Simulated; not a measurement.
# Zr13Mo3 (Mo on 19 % of the Zr sites, one arrangement): core-level shifts, part 2 of 2

What do XPS lines of Zr13Mo3 (Mo on 19 % of the Zr sites, one arrangement) look like, site by site?

DFT, PBE, plane-wave PAW, default files, scalar-relativistic.

So far: Set-up; Relaxation; Valence states.

**3. Valence states (continued)**

Share of each shell in the spectrum's area (%), by photon energy:

```
shell  21.2 eV  60 eV  1486.7 eV  5414.7 eV
Zr 5s      0.1    1.3        1.1        2.2
Zr 4p      0.0   65.9       80.5       91.3
Zr 4d     73.4   15.2       11.4        3.6
Mo 4d     26.4   17.4        6.7        2.3
```

Cross sections used, in Mb an electron:

```
shell  21.2 eV  60 eV  1486.7 eV  5414.7 eV
Zr 5s    0.033  0.028     2.2e-4     1.8e-5
Zr 4p        -   0.21     0.0024     1.1e-4
Zr 4d      5.5  0.081     5.6e-4     6.9e-6
Mo 4d      5.0   0.24     8.4e-4     1.1e-5
```

The largest force component on a free atom is 0.037 eV/Å, a little over the usual target of 0.03 eV/Å. At the Fermi level the DOS is 21.19 states/eV a cell, and on the broadened curves Zr 4d holds 74 % of the total there.

**4. Core holes**

XPS shifts tell sites apart. Each chosen atom gets a core hole in a self-consistent pass of its own.

Contents of input.yaml:

```yaml
crystal:
  lattice:
    - [-4.7433124929, 2.7385527446, 5.0614913495]
    - [-4.7433124929, 2.7385527446, -5.0614913495]
    - [-3.1622083286, -5.4771054892, -5.0614913495]
  atoms:
    - { symbol: Zr, position: [0.5488942045, 0.8980670895, 0.6827640233] }
    - { symbol: Mo_h, position: [0.0802322688, 0.3566014942, 0.6930635051] }
    - { symbol: Mo_h, position: [0.2017397053, 0.7766285167, 0.4356051369] }
    - { symbol: Zr, position: [0.7079482778, 0.2558312113, 0.4554508563] }
    - { symbol: Zr, position: [0.8456498404, 0.6272954305, 0.2201668112] }
    - { symbol: Zr_h, position: [0.3225681722, 0.1506987837, 0.1645293075] }
    - { symbol: Zr, position: [0.4261770247, 0.528169775, -0.0899020846] }
    - { symbol: Zr, position: [-0.0284764356, -0.0102551064, -0.0416719315] }
    - { symbol: Zr, position: [0.9134669328, 0.8017812243, 0.5681291918] }
    - { symbol: Zr_h, position: [0.3560230836, 0.3579297261, 0.5592569304] }
    - { symbol: Zr, position: [0.4914598586, 0.7108503848, 0.3017742756] }
    - { symbol: Zr_h, position: [1.0253973776, 0.1812881017, 0.3271055116] }
    - { symbol: Zr, position: [0.1324544819, 0.5605813848, 0.0672114239] }
    - { symbol: Zr, position: [0.6236856025, 0.0682194539, 0.0459951409] }
    - { symbol: Zr, position: [0.7738180352, 0.4404339801, 0.8026325402] }
    - { symbol: Mo_h, position: [0.2456282361, 0.9625452162, 0.8078893614] }
kpoints:
  mp_grid: { grid: [4, 4, 4] }
scf:
  occupations: { method: fermi_dirac, width: 0.08 }
  n_extra_bands: 16
hamiltonian:
  xc: pbe
  pseudopotentials: { kind: paw }
output:
  forces: true
  core_levels:
    shells: { Zr_h: "3d", Mo_h: "3d" }
    counted_from: fermi_level
    add_spin: false
```

Command:

```bash
$ dft run input.yaml --threads 4 --pin off --max-ram 14336MiB --backend cpu --events-out ev --progress --plain --runs-dir out
```

Wall time 8.5 min (4 threads of Arm Neoverse V1, shared host); peak memory 1.9 GiB; 33 min of CPU time.

This step gave:

- smearing term TS: 0.4571 eV

Each level is the free energy with the hole less that without it. The electron goes to the Fermi level, so the difference is a binding energy from E_F. The hole's nearest image is 7.5 Å away, and the holes carry no spin, so absolute levels are rough.

```
atom  region  shell  level (eV)  shift (eV)     j lines (eV)  doubts
 Mo2       -     3d      226.38       -0.08  228.29 / 225.11       -
 Mo3       -     3d      226.22       -0.24  228.13 / 224.94       -
 Zr6       -     3d      177.46       -0.13  178.88 / 176.50       -
Zr10       -     3d      177.48       -0.11  178.91 / 176.53       -
Zr12       -     3d      177.59       +0.00  179.02 / 176.63       -
Mo16       -     3d      226.46       +0.00  228.37 / 225.19       -
```

Levels of p, d and f shells are means over their two j lines, weighted by degeneracy; the splitting comes from the atom's own solve. Shifts count from the last listed atom of each element.

The Mo 3d lines of the listed atoms alone (other atoms of the cell aren't counted), as Gaussians 0.8 eV wide, no depth weighting. Table of intensity by Mo 3d level; read off at these points:

```
Mo 3d level (eV)  intensity (%)
          223.60         0.0164
          223.80          0.150
          224.00          0.981
          224.20           4.64
          224.40           16.0
          224.60           40.0
          224.80           73.0
          225.00           97.3
          225.08          100.0
          225.20           94.6
          225.40           67.0
          225.60           34.4
          225.80           12.8
          226.00           3.40
          226.20          0.654
          226.40         0.0892
          226.60        0.00993
          226.80         0.0143
          227.00          0.121
          227.20          0.771
          227.40           3.54
          227.60           11.8
          227.80           28.6
          228.00           50.7
          228.20           65.6
          228.26           66.6
          228.40           61.9
          228.60           42.5
          228.80           21.1
          229.00           7.60
          229.20           1.96
          229.40          0.365
          229.60         0.0481
          229.80        0.00460
```

The Zr 3d lines of the listed atoms alone (other atoms of the cell aren't counted), as Gaussians 0.8 eV wide, no depth weighting. Intensity against Zr 3d level; read off at these points:

```
Zr 3d level (eV)  intensity (%)
         175.250         0.0750
         175.500          0.913
         175.750           6.51
         176.000           27.3
         176.250           67.6
         176.500           98.8
         176.548          100.0
         176.750           85.2
         177.000           43.4
         177.250           13.1
         177.500           2.35
         177.750          0.419
         178.000           1.65
         178.250           9.09
         178.500           29.8
         178.750           57.5
         178.948           66.6
         179.000           65.6
         179.250           44.2
         179.500           17.6
         179.750           4.16
         180.000          0.581
         180.250         0.0481
         180.500        0.00234
```

**5. Outcome**

* spread of the Mo level over the listed sites: 0.24 eV
* spread of the Zr level over the listed sites: 0.13 eV
* strongest listed peak within 13 eV of the zero, at 1486.7 eV: 1.4 eV binding, mostly Zr 4d
* strongest listed peak within 13 eV of the zero, at 21.2 eV: 1.4 eV binding, mostly Zr 4d
* Zr 4d centre of the filled part: -1.77 eV (3.2 states an atom)
* Mo 4d centre of the filled part: -1.82 eV (5.4 states an atom)

What this shows: Over the listed sites the core levels spread as follows: Mo 0.24 eV and Zr 0.13 eV. Among the sites run, the most bound Mo 3d level is that of Mo16, bonded to 11 Zr and 2 Mo; the least bound, 0.24 eV shallower, that of Mo3, bonded to 9 Zr and 2 Mo. At 21.2 eV the valence spectrum has its highest listed peaks within 10.8 eV at 0.7 eV (Zr 4d) and 1.4 eV (Zr 4d). At 1486.7 eV the valence spectrum has its highest listed peaks within 13 eV at 0.7 eV (Zr 4d), 1.4 eV (Zr 4d) and 2.1 eV (Zr 4d), and the deeper Zr 4p line at 26.4 eV is higher still (without the spin–orbit splitting that a measurement shows). The shell named is the one with most of the intensity, cross sections included, not always the one with most states there. Shifts mix charge transfer, volume and screening, so their sign doesn't give the direction of charge flow by itself.

[Logs are printed without paths, hosts, clocks, repeated set-up lines and the standing remarks that a program may print on its own settings, such as how far it seeks lower states.]

[Hosts, paths, dates, database ids (printed as entryN), source tags and the programs' standing remarks are cut or masked in the printed files.]

[Maps of the electrostatic potential energy from the program leave out the sawtooth potential of an applied field or a dipole correction, so their vacuum need not be flat; work functions include it.]
